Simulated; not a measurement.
# Simulated STM of Ru(0001)-c(4x2)-Mn surface alloy, part 2 of 3

What would an STM show on Ru(0001)-c(4x2)-Mn surface alloy at several biases?

Plane-wave DFT, LDA, built-in PAW (the session's first sound run).

So far, work function, upper face (eV): step 2 (relaxing the slab) 5.24.

## 3. Images and spectra

This step: plane-wave DFT, LDA, built-in PAW; Tersoff-Hamann images.

In the Tersoff-Hamann model the current follows the density of the states between the Fermi level and the bias, at the tip's place. That density is a faint tail, so the mesh is dense, empty bands are added and converged tightly, and narrow windows give the spectrum.

Contents of input.yaml:

```yaml
crystal:
  lattice:
    - [5.4, 0.0, 0.0]
    - [0.0, 4.6765371804, 0.0]
    - [0.0, 0.0, 23.7152]
  atoms:
    - { symbol: Ru, position: [0.0, 0.33333333, 0.3584199163] }
    - { symbol: Ru, position: [0.25, 0.83333333, 0.3584199163] }
    - { symbol: Ru, position: [0.5, 0.33333333, 0.3584199163] }
    - { symbol: Ru, position: [0.75, 0.83333333, 0.3584199163] }
    - { symbol: Ru, position: [0.0, 0.0, 0.4485899339] }
    - { symbol: Ru, position: [0.25, 0.5, 0.4485899339] }
    - { symbol: Ru, position: [0.5, 0.0, 0.4485899339] }
    - { symbol: Ru, position: [0.75, 0.5, 0.4485899339] }
    - { symbol: Ru, position: [-0.0037502504, 0.3351668766, 0.5372160285] }
    - { symbol: Ru, position: [0.25, 0.8324928314, 0.5370653949] }
    - { symbol: Ru, position: [0.5037502504, 0.3351668766, 0.5372160285] }
    - { symbol: Ru, position: [0.75, 0.8293425751, 0.5370319968] }
    - { symbol: Ru, position: [-0.0024232216, 0.0006152906, 0.6219071766] }
    - { symbol: Ru, position: [0.25, 0.4985586521, 0.6219468782] }
    - { symbol: Ru, position: [0.5024232216, 0.0006152906, 0.6219071766] }
    - { symbol: Mn, position: [0.75, 0.5000312759, 0.6201699747], spin: 3.5 }
magnetization:
  spin_polarized: true
kpoints:
  mp_grid: { grid: [12, 14, 1] }
hamiltonian:
  xc: lda
scf:
  occupations: { method: fermi_dirac, width: 0.05 }
  convergence: { dr2_threshold: 1.0e-09 }
  n_extra_bands: 31
efield:
  axis: 3
  dipole_correction: true
  ramp_position: 0.97
  ramp_width: 0.06
output:
  band_densities:
    - { e_range: [-0.2, 0] }
    - { e_range: [-0.7, 0] }
    - { e_range: [-1.5, 0] }
    - { e_range: [0, 0.2] }
    - { e_range: [0, 0.7] }
    - { e_range: [0, 1.5] }
    - { e_range: [-2.0, -1.8] }
    - { e_range: [-1.8, -1.6] }
    - { e_range: [-1.6, -1.4] }
    - { e_range: [-1.4, -1.2] }
    - { e_range: [-1.2, -1.0] }
    - { e_range: [-1.0, -0.8] }
    - { e_range: [-0.8, -0.6] }
    - { e_range: [-0.6, -0.4] }
    - { e_range: [-0.4, -0.2] }
    - { e_range: [0.2, 0.4] }
    - { e_range: [0.4, 0.6] }
    - { e_range: [0.6, 0.8] }
    - { e_range: [0.8, 1.0] }
    - { e_range: [1.0, 1.2] }
    - { e_range: [1.2, 1.4] }
    - { e_range: [1.4, 1.6] }
    - { e_range: [1.6, 1.8] }
    - { e_range: [1.8, 2.0] }
  band_residual_tolerance: 0.0001
  dos: { projected: true, e_range: [-5, 4] }
  write_potential: true
  write_density: true
  volumetric_format: npy
```

Started as:

```sh
dft run input.yaml --threads 4 --pin off --max-ram 12288MiB --backend cpu --events-out ev --progress --plain --runs-dir out
```

Numbers of over 12 decimals in the logs are rounded to 6 here.

The program printed:

```text
[...]
Crystal: 16 atoms, lattice volume = 598.887 Å³
Basis set: ecut = 420 eV, 11671 PW (Γ)
Bands: 159, of which v1, the nominal top of the filled ones, is band 128 counted from 1 (127 counted from 0)
Symmetry: 2 space group operations
k-points: 56 of 168 (time reversal used)
[...]
Starting moments: Σ|m| = 3.5 μB on 1 of 16 sites
[...]
SCF iter   1: F=—  HF=-90217.448612 eV  |F-HF|=—  |Δ(HF+E_count)|=         —  Δρ=4.53e-2 (↑4.53e-2 ↓4.33e-2)  dr2=5.31e1  dr2_m=2.70e0  M=1.456 μB ∫|m|=2.449 μB  β_m=0.51  ethr=3.10e-3  p=-0.000 e·Å  D=-4.63e-7 V/Å  ΔV_dip=0.00 eV  dr2_dipole=2.04e0  V_vac-E_F(+/−)=6.24/6.24 eV  ⟨swp⟩=8.7  Hψ=83527  notcnv=0  defer=277
[...]
SCF iter  18: F=-90205.128692 eV  HF=-90205.128692 eV  |F-HF|=3.06e-10  |Δ(HF+E_count)|=   6.85e-9  Δρ=7.20e-8 (↑7.20e-8 ↓6.38e-8)  dr2=5.99e-11  dr2_m=1.78e-11  M=1.859 μB ∫|m|=3.463 μB  ethr=1.00e-12  p=0.031 e·Å  D=9.26e-3 V/Å  ΔV_dip=-0.22 eV  dr2_dipole=5.13e-12  V_vac-E_F(+/−)=5.25/5.47 eV  ⟨swp⟩=3.9  Hψ=43133  notcnv=0
SCF 1 converged in 18 iterations: F = -90205.128692 eV  dr2 = 5.99e-11
[...]
SCF iter   1: F=—  HF=-90205.128692 eV  |F-HF|=—  |Δ(HF+E_count)|=         —  Δρ=7.24e-8 (↑7.24e-8 ↓6.47e-8)  dr2=6.59e-11  dr2_m=1.78e-11  M=1.859 μB ∫|m|=3.463 μB  ethr=1.00e-12  p=0.031 e·Å  D=9.26e-3 V/Å  ΔV_dip=-0.22 eV  dr2_dipole=5.22e-12  V_vac-E_F(+/−)=5.25/5.47 eV  ⟨swp⟩=1.7  Hψ=70393  notcnv=0
efield: sawtooth ramp at fractional position 0.9700 (kept from the solve that this one continues, or follows in the run), width 0.0600; the density the first Hamiltonian is built on has a dipole p = 0.031 e·Å; the dipole correction subtracts the counter field D = 9.26e-3 V/Å, which shifts the + side's vacuum level by -0.22 eV against the − side's; the planar-averaged density in the ramp window peaks in size at 2.3e-6 e/Å³
[...]
SCF iter   2: F=—  HF=-90205.128692 eV  |F-HF|=—  |Δ(HF+E_count)|=   4.80e-9  Δρ=1.44e-6 (↑1.44e-6 ↓1.30e-6)  dr2=4.02e-7  dr2_m=1.01e-10  M=1.859 μB ∫|m|=3.463 μB  β_m=0.30  ethr=1.00e-12  p=0.031 e·Å  D=9.26e-3 V/Å  ΔV_dip=-0.22 eV  dr2_dipole=1.57e-7  V_vac-E_F(+/−)=5.25/5.47 eV  ⟨swp⟩=3.9  Hψ=30560  notcnv=0
[...]
SCF iter   5: F=-90205.128692 eV  HF=-90205.128692 eV  |F-HF|=6.40e-10  |Δ(HF+E_count)|=  4.22e-10  Δρ=4.80e-8 (↑4.80e-8 ↓3.43e-8)  dr2=1.69e-11  dr2_m=6.43e-12  M=1.859 μB ∫|m|=3.463 μB  ethr=1.00e-12  p=0.031 e·Å  D=9.26e-3 V/Å  ΔV_dip=-0.22 eV  dr2_dipole=2.05e-12  V_vac-E_F(+/−)=5.25/5.47 eV  ⟨swp⟩=1.9  Hψ=41080  notcnv=0
SCF 2 converged in 5 iterations: F = -90205.128692 eV  dr2 = 1.69e-11
WARN: the run takes no state from an SCF towards the filling of the open d shells in which the orbitals that avoid the neighbouring atoms hold both spins ahead of the others, with the run's symmetry operations kept: the memory left no room for the minimisation of its SCF, so that no field was tried
[...]
NSCF: frozen V_eff on 56 k-points
[...]
SCF converged after 18 iterations
Magnetization: 1.8593 μB (128.4297 up, 126.5703 down)
Absolute magnetization: 3.4662 μB (∫|ρ↑−ρ↓|, with the PAW one-centre terms)
[...]
Per-site moments (μB) at R_I (Å): [(0.0011352, 1.091587), (0.081988, 1.091587), (0.0011352, 1.091587), (0.043324, 1.091587), (-0.015642, 1.078720), (-0.041420, 1.077270), (-0.015642, 1.078720), (0.050917, 1.073399), (-0.060922, 1.029831), (-0.028716, 1.050933), (-0.060922, 1.029831), (-0.066058, 1.031997), (-0.140739, 1.050084), (-0.082059, 1.050933), (-0.140739, 1.050084), (2.224047, 1.029831)]
Free energy (F): -90205.128692 eV
[...]
Internal energy: -90204.969597 eV  (E = F + TS)
E sigma→0 (E₀):  -90205.049144 eV
Entropy (-TS):   -0.159095 eV (-9.943 meV/atom)
Fermi energy:    4.889565 eV
Dipole field:    D = 0.009265 V/Å  (p = 0.030663 e·Å, saw-weighted, corrected)
Work function:   Φ+ = 5.2479 eV   Φ− = 5.4676 eV
[...]
--- Band table (eV; the first three rows and the last of 112) ---
  k-point 0 ↑: bands = [... 124 lower, 4.8694, 4.9636, 4.9879, 5.0416, 5.0685, 5.0957, 5.1358, 5.3520, ... 27 higher]
  k-point 1 ↑: bands = [... 124 lower, 4.8620, 4.9017, 4.9795, 5.0534, 5.0807, 5.0955, 5.1479, 5.3792, ... 27 higher]
  k-point 2 ↑: bands = [... 124 lower, 4.7304, 4.8385, 4.8900, 5.0417, 5.0911, 5.2486, 5.2491, 5.3251, ... 27 higher]
  k-point 55 ↓: bands = [... 124 lower, 4.7150, 4.7647, 4.8837, 4.9395, 5.0537, 5.0707, 5.1297, 5.5255, ... 27 higher]
--- Band densities, each state counted as filled ---
  window                                       electrons  max residual (eV)  cut levels
  e_range: [-0.2, 0]                 1.875000 + 1.940476             3.6e-6           0
  e_range: [-0.7, 0]                 6.875000 + 6.369048             3.6e-6           0
  e_range: [-1.5, 0]               13.928571 + 14.297619             3.6e-6           0
  e_range: [0, 0.2]                  2.077381 + 1.922619             1.0e-5           0
  e_range: [0, 0.7]                  6.553571 + 6.559524             3.7e-5           0
  e_range: [0, 1.5]                16.672619 + 16.297619             3.0e-5           0
  e_range: [-2, -1.8]                3.565476 + 3.345238             2.3e-6           0
  e_range: [-1.8, -1.6]              3.434524 + 2.827381             2.3e-6           0
  e_range: [-1.6, -1.4]              2.726190 + 2.678571             2.3e-6           0
  e_range: [-1.4, -1.2]              2.095238 + 2.071429             2.3e-6           0
  e_range: [-1.2, -1]                1.738095 + 2.279762             2.2e-6           0
  e_range: [-1, -0.8]                1.458333 + 1.505952             2.3e-6           0
  e_range: [-0.8, -0.6]              1.630952 + 1.690476             2.3e-6           0
  e_range: [-0.6, -0.4]              2.101190 + 1.577381             2.1e-6           0
  e_range: [-0.4, -0.2]              1.976190 + 1.988095             2.3e-6           0
  e_range: [0.2, 0.4]                1.607143 + 1.988095             1.1e-5           0
  e_range: [0.4, 0.6]                1.922619 + 1.696429             3.7e-5           0
  e_range: [0.6, 0.8]                1.791667 + 2.011905             3.2e-5           0
  e_range: [0.8, 1]                  2.434524 + 1.839286             3.9e-5           0
  e_range: [1, 1.2]                  2.666667 + 2.696429             2.3e-5           0
  e_range: [1.2, 1.4]                2.523810 + 2.714286             2.6e-5           0
  e_range: [1.4, 1.6]                2.738095 + 2.833333             1.1e-5           0
  e_range: [1.6, 1.8]                2.107143 + 2.529762             5.5e-6           0
  e_range: [1.8, 2]                  0.761905 + 1.869048             5.7e-6           0
```

It took 20 min on 4 threads of Intel Xeon Platinum 8259CL at 2.50GHz (Skylake/Cascade Lake), shared host; peak memory 9.7 GiB.

Numbers from this step:

| Property | Result |
| --- | --- |
| energy at zero smearing | -90205.0491 eV |
| total moment | 1.859 μB |
| work function, upper face | 5.248 eV |
| work function, lower face | 5.468 eV |
| dipole along the normal | 0.03066 e·Å |
| decay constant at -0.2 V | 1.205 Å⁻¹ |
| decay constant at -0.7 V | 1.223 Å⁻¹ |
| decay constant at -1.5 V | 1.251 Å⁻¹ |
| decay constant at +0.2 V | 1.225 Å⁻¹ |
| decay constant at +0.7 V | 1.197 Å⁻¹ |
| decay constant at +1.5 V | 1.155 Å⁻¹ |
| step between the vacuum levels | -0.2197 eV |

Tip height over the top atom over a1 and a2. Constant current at the density 3.042e-03 e/Å^3, sample bias +1.5 V, tip polarisation 0.4 along the up spin.

Ten even steps from '_' (2.31 Å) to '@' (2.66 Å):
```
@@%%##**++==++**##%%@@%%%%**++++++**%%%%
%%####++======++####%%##**++==--==++**##
******++======++********++--::::::--++**
==++++++++++++++++++====--::..__..::--==
--==++**********++==--::..__________..::
--==**##%%%%%%##**==--..______________..
::==**%%@@@@@@%%**==::..______________..
::==**%%@@@@@@%%**==::..______________..
::==**%%@@@@@@%%**==::__________________
::==++##%%%%%%##++==::__________________
::==++**######**++==::..______________..
====++++++**++++++====--::::......::::--
******++++++++++******++++==--::--==++++
%%####**++++++**####%%##**++======++**##
@@%%%%**++++++**%%%%@@%%%%##++++++##%%%%
@@@@%%**++++++**%%@@@@@@%%##**++**##%%@@
```
Columns: a1 from 0 to 0.95; rows upwards: a2 from 0 to 0.938.

Tip height over the top atom over a1 and a2. Constant current at the density 6.509e-04 e/Å^3, sample bias -0.2 V.

Ten even steps from '0' (2.40 Å) to '9' (2.61 Å):
```
98876667889988777889
87765556778877666778
66554445566655444556
44433333444333222333
22233333222211111112
11223332211000010000
01223332210000000000
01233433210000000000
01234443210000111000
12334443321111111111
23344444332222222222
44555555544443333344
66665556666665555566
88766666788887666788
99876667899998878899
99876667899998888899
```
Columns: a1 from 0 to 0.95; rows upwards: a2 from 0 to 0.938.

Tip height over the top atom over a1 and a2. Constant current at the density 1.787e-03 e/Å^3, sample bias -0.7 V, tip polarisation 0.4 along the up spin.

Values in Å, 12 rows by 16 columns, each cell a mean:
```
2.524 2.521 2.513 2.502 2.498 2.504 2.514 2.523 2.524 2.516 2.503 2.491 2.486 2.493 2.505 2.518
2.506 2.504 2.497 2.490 2.487 2.491 2.499 2.505 2.505 2.498 2.488 2.478 2.474 2.480 2.490 2.500
2.488 2.488 2.486 2.483 2.482 2.484 2.487 2.489 2.488 2.484 2.480 2.476 2.475 2.476 2.481 2.485
2.478 2.480 2.484 2.488 2.489 2.488 2.484 2.479 2.478 2.482 2.488 2.495 2.497 2.494 2.487 2.481
2.476 2.480 2.488 2.496 2.500 2.495 2.487 2.478 2.477 2.487 2.502 2.516 2.521 2.514 2.500 2.485
2.476 2.480 2.492 2.503 2.507 2.501 2.490 2.479 2.477 2.490 2.511 2.529 2.535 2.526 2.507 2.487
2.472 2.479 2.494 2.506 2.511 2.504 2.491 2.477 2.473 2.486 2.506 2.525 2.531 2.522 2.503 2.483
2.474 2.481 2.494 2.505 2.509 2.504 2.492 2.479 2.474 2.482 2.497 2.511 2.516 2.508 2.494 2.480
2.485 2.491 2.498 2.505 2.507 2.504 2.497 2.489 2.484 2.487 2.493 2.499 2.502 2.498 2.492 2.486
2.509 2.511 2.510 2.509 2.509 2.509 2.511 2.511 2.508 2.505 2.502 2.499 2.498 2.500 2.502 2.505
2.527 2.526 2.520 2.514 2.511 2.515 2.521 2.526 2.526 2.520 2.512 2.504 2.500 2.505 2.513 2.522
2.533 2.531 2.523 2.513 2.510 2.515 2.524 2.532 2.533 2.526 2.514 2.503 2.499 2.505 2.517 2.528
```
Columns: a1 from 0 to 0.95; rows upwards: a2 from 0 to 0.938.

Tip height over the top atom over a1 and a2. Constant current at the density 6.763e-05 e/Å^3, sample bias -1.5 V, tip polarisation 0.4 along the up spin.

Values in Å, 12 rows by 16 columns, each cell a mean:
```
4.002 4.006 4.010 4.013 4.014 4.013 4.010 4.006 4.001 3.998 3.995 3.994 3.993 3.994 3.995 3.998
4.001 4.005 4.008 4.011 4.011 4.010 4.007 4.004 4.000 3.997 3.995 3.994 3.993 3.994 3.995 3.997
3.999 4.002 4.005 4.007 4.008 4.006 4.004 4.002 3.998 3.996 3.994 3.994 3.994 3.994 3.995 3.997
3.997 3.998 4.001 4.002 4.002 4.002 4.000 3.998 3.997 3.995 3.995 3.995 3.995 3.995 3.995 3.996
3.996 3.997 3.998 3.998 3.998 3.998 3.997 3.997 3.995 3.995 3.996 3.996 3.997 3.996 3.996 3.995
3.995 3.996 3.996 3.997 3.997 3.997 3.996 3.995 3.995 3.995 3.996 3.997 3.998 3.997 3.996 3.995
3.996 3.997 3.998 3.999 3.999 3.999 3.998 3.997 3.996 3.996 3.997 3.997 3.997 3.997 3.996 3.996
3.998 4.000 4.001 4.002 4.003 4.002 4.001 3.999 3.997 3.996 3.996 3.996 3.996 3.997 3.996 3.996
4.000 4.002 4.005 4.007 4.007 4.006 4.004 4.002 3.999 3.997 3.996 3.995 3.995 3.996 3.996 3.997
4.002 4.006 4.009 4.011 4.012 4.011 4.008 4.005 4.001 3.998 3.996 3.995 3.995 3.995 3.996 3.999
4.003 4.007 4.011 4.014 4.014 4.013 4.011 4.006 4.001 3.998 3.996 3.994 3.994 3.994 3.996 3.999
4.003 4.008 4.012 4.015 4.016 4.014 4.011 4.007 4.001 3.998 3.995 3.994 3.993 3.994 3.996 3.998
```
Columns: a1 from 0 to 0.95; rows upwards: a2 from 0 to 0.938.

Density over a1 and a2. Constant height 4 Å over the top atom, sample bias +0.2 V, tip polarisation 0.4 along the up spin.

Ten even steps from '0' (0.83 × 1e-5 e/Å³) to '9' (1.83 × 1e-5 e/Å³):
```
78899999887655444556
77899999877654444456
67889998876543333345
56788888765432222234
45678887654322111223
45677877654211000112
34677777643210000012
34567776543210000012
34567776543210000012
35677777653211000112
45677877654321111123
56778887765432222234
66788888766543333345
67889998876654444456
78899999887655444556
78999999987665545566
```
Columns: a1 from 0 to 0.95; rows upwards: a2 from 0 to 0.938.

Local density of states 4 A over the top atom against energy, zero at the Fermi level; values in e/(Å³ eV):

| energy (eV) | mean over the cell | over Mn (atom 16) | over Ru (atom 13) |
| --- | --- | --- | --- |
| -1.90 | 7.3e-6 | 7.1e-6 | 7.1e-6 |
| -1.70 | 3.3e-5 | 3.2e-5 | 3.3e-5 |
| -1.50 | 1.7e-5 | 1.6e-5 | 1.8e-5 |
| -1.30 | 1.3e-5 | 1.2e-5 | 1.3e-5 |
| -1.10 | 1.7e-5 | 1.6e-5 | 1.5e-5 |
| -0.90 | 3.0e-5 | 2.7e-5 | 2.8e-5 |
| -0.70 | 3.1e-5 | 3.0e-5 | 3.1e-5 |
| -0.50 | 5.2e-5 | 5.5e-5 | 5.0e-5 |
| -0.30 | 9.6e-5 | 9.1e-5 | 9.9e-5 |
| -0.10 | 1.0e-4 | 8.6e-5 | 1.1e-4 |
| 0.10 | 7.6e-5 | 4.7e-5 | 8.6e-5 |
| 0.30 | 6.5e-5 | 3.8e-5 | 7.6e-5 |
| 0.50 | 8.0e-5 | 5.8e-5 | 8.7e-5 |
| 0.70 | 7.4e-5 | 5.9e-5 | 8.3e-5 |
| 0.90 | 4.8e-5 | 4.1e-5 | 5.3e-5 |
| 1.10 | 5.2e-5 | 4.8e-5 | 5.7e-5 |
| 1.30 | 7.1e-5 | 7.2e-5 | 7.2e-5 |
| 1.50 | 8.3e-5 | 9.7e-5 | 8.8e-5 |
| 1.70 | 8.3e-5 | 8.6e-5 | 8.4e-5 |
| 1.90 | 1.1e-4 | 1.1e-4 | 1.2e-4 |

The spin polarisation of the vacuum states at 4 A by energy, zero at the Fermi level:

| energy (eV) | mean over the cell | over Mn (atom 16) | over Ru (atom 13) |
| --- | --- | --- | --- |
| -1.90 | -0.0573 | -0.0697 | -0.104 |
| -1.70 | 0.324 | 0.389 | 0.276 |
| -1.50 | -0.141 | -0.104 | -0.200 |
| -1.30 | -0.0448 | 0.0576 | -0.0404 |
| -1.10 | 0.0189 | 0.132 | 0.132 |
| -0.90 | 0.0266 | 0.251 | 0.0268 |
| -0.70 | -0.133 | 0.134 | -0.233 |
| -0.50 | 0.290 | 0.472 | 0.226 |
| -0.30 | 0.0133 | 0.185 | -0.0689 |
| -0.10 | -0.293 | -0.278 | -0.324 |
| 0.10 | -0.218 | -0.305 | -0.193 |
| 0.30 | -0.339 | -0.649 | -0.205 |
| 0.50 | 0.210 | 0.266 | 0.260 |
| 0.70 | 0.0430 | -0.0120 | 0.0288 |
| 0.90 | 0.0105 | -0.267 | 0.0558 |
| 1.10 | 0.116 | -0.0746 | 0.189 |
| 1.30 | 0.0826 | -0.172 | 0.152 |
| 1.50 | 0.0441 | -0.252 | 0.104 |
| 1.70 | -0.0452 | -0.190 | 0.0230 |
| 1.90 | 0.127 | 0.00788 | 0.168 |

States from -1.5 to 0 eV. Table of planar mean of the window's density by height over the top atom:

| height over the top atom (Å) | planar mean of the window's density (e/Å³) |
| --- | --- |
| 1.50 | 0.0230 |
| 1.75 | 0.0138 |
| 2.00 | 0.00810 |
| 2.25 | 0.00466 |
| 2.50 | 0.00264 |
| 2.75 | 0.00147 |
| 3.00 | 8.1e-4 |
| 3.25 | 4.4e-4 |
| 3.50 | 2.4e-4 |
| 3.75 | 1.3e-4 |
| 4.00 | 6.9e-5 |
| 4.25 | 3.7e-5 |
| 4.50 | 2.0e-5 |
| 4.75 | 1.0e-5 |
| 5.00 | 5.5e-6 |
| 5.25 | 2.9e-6 |
| 5.50 | 1.5e-6 |
| 5.75 | 8.0e-7 |
| 6.00 | 4.2e-7 |
| 6.25 | 2.2e-7 |
| 6.50 | 1.2e-7 |
| 6.75 | 6.3e-8 |
| 7.00 | 3.3e-8 |

Projected DOS per atom over height of the atomic layer and energy from the Fermi level. Layers: Ru4 Ru4 Ru4 MnRu3 from below.

Ten even steps from '0' (0.20 states/eV) to '9' (2.49 states/eV), each cell a mean:
```
0000
0000
0000
0000
0001
3455
5765
5445
5334
5325
6225
4214
5335
7549
9559
6445
5655
3342
4433
4543
5554
3332
```
Columns: height of the atomic layer (Å) from 8.5 to 14.7; rows upwards: energy from the Fermi level (eV) from -4.97 to 3.92.

Site moment by atom:

| atom | site moment (μB) |
| --- | --- |
| Ru1 | 0.00 |
| Ru2 | 0.08 |
| Ru3 | 0.00 |
| Ru4 | 0.04 |
| Ru5 | -0.02 |
| Ru6 | -0.04 |
| Ru7 | -0.02 |
| Ru8 | 0.05 |
| Ru9 | -0.06 |
| Ru10 | -0.03 |
| Ru11 | -0.06 |
| Ru12 | -0.07 |
| Ru13 | -0.14 |
| Ru14 | -0.08 |
| Ru15 | -0.14 |
| Mn16 | 2.22 |

Spin density in the ca plane at fractional y = 0.499, with atoms of Ru and Mn within 0.2 Å of it.

Ten even steps from '0' (-0.1 e/Å³) to '9' (3.5 e/Å³), each cell a mean:
```
00000000000000000000000000000000000000000000
00000000000000000000000011000000000000000000
00000000000000000000000167200000000000000000
00000000000000000000000289310000000000000000
00000000000000000000000133100000000000000000
00000000000000000000000000000000000000000000
00000000000000000000000000000000000000000000
00000000000000000000000000000000000000000000
00000000000000000000000000000000000000000000
00000000000000000000000000000000000000000000
00000000000000000000000000000000000000000000
00000000000000000000000000000000000000000000
00000000000000000000000000000000000000000000
00000000000000000000000000000000000000000000
```
Columns run along c (16.0 Å, from fractional 0.24 to 0.92 of the cell), rows up along a (5.4 Å). Atoms in or near the plane, at fractional coordinates: Ru at (0.45, 0.25), Ru at (0.45, 0.75), Ru at (0.62, 0.25), Mn at (0.62, 0.75).

Band density in the ca plane at fractional y = 0.499, with atoms of Ru and Mn within 0.2 Å of it.

Ten steps, logarithmic in the rise over the least value, from '0' (0.00 Å⁻³) to '9' (0.42 Å⁻³), each cell a mean:
```
00011234432112211123321222221100000000000000
00011222221234432122212455432100000000000000
00001111111356553111112699742100000000000000
00001111111356653101002699742100000000000000
00001222211245542112112577632100000000000000
00011233332123322123322233321100000000000000
00011234442111111124321112221100000000000000
00011234432112221233321223221100000000000000
00011223221234442122211455432100000000000000
00001111111356653111102566643100000000000000
00001111111356653101002577643100000000000000
00001122211245553112112466542100000000000000
00011233332123332223211234332100000000000000
00011234442111111134321122221100000000000000
```
Columns run along c (16.0 Å, from fractional 0.24 to 0.92 of the cell), rows up along a (5.4 Å). Atoms in or near the plane, at fractional coordinates: Ru at (0.45, 0.25), Ru at (0.45, 0.75), Ru at (0.62, 0.25), Mn at (0.62, 0.75).

[end of part 2 of 3]

[Logs are printed without paths, hosts, clocks, repeated set-up lines and the standing remarks that a program may print on its own settings, such as how far it seeks lower states.]

[Hosts, paths, dates, database ids (printed as entryN), source tags and the programs' standing remarks are cut or masked in the printed files.]
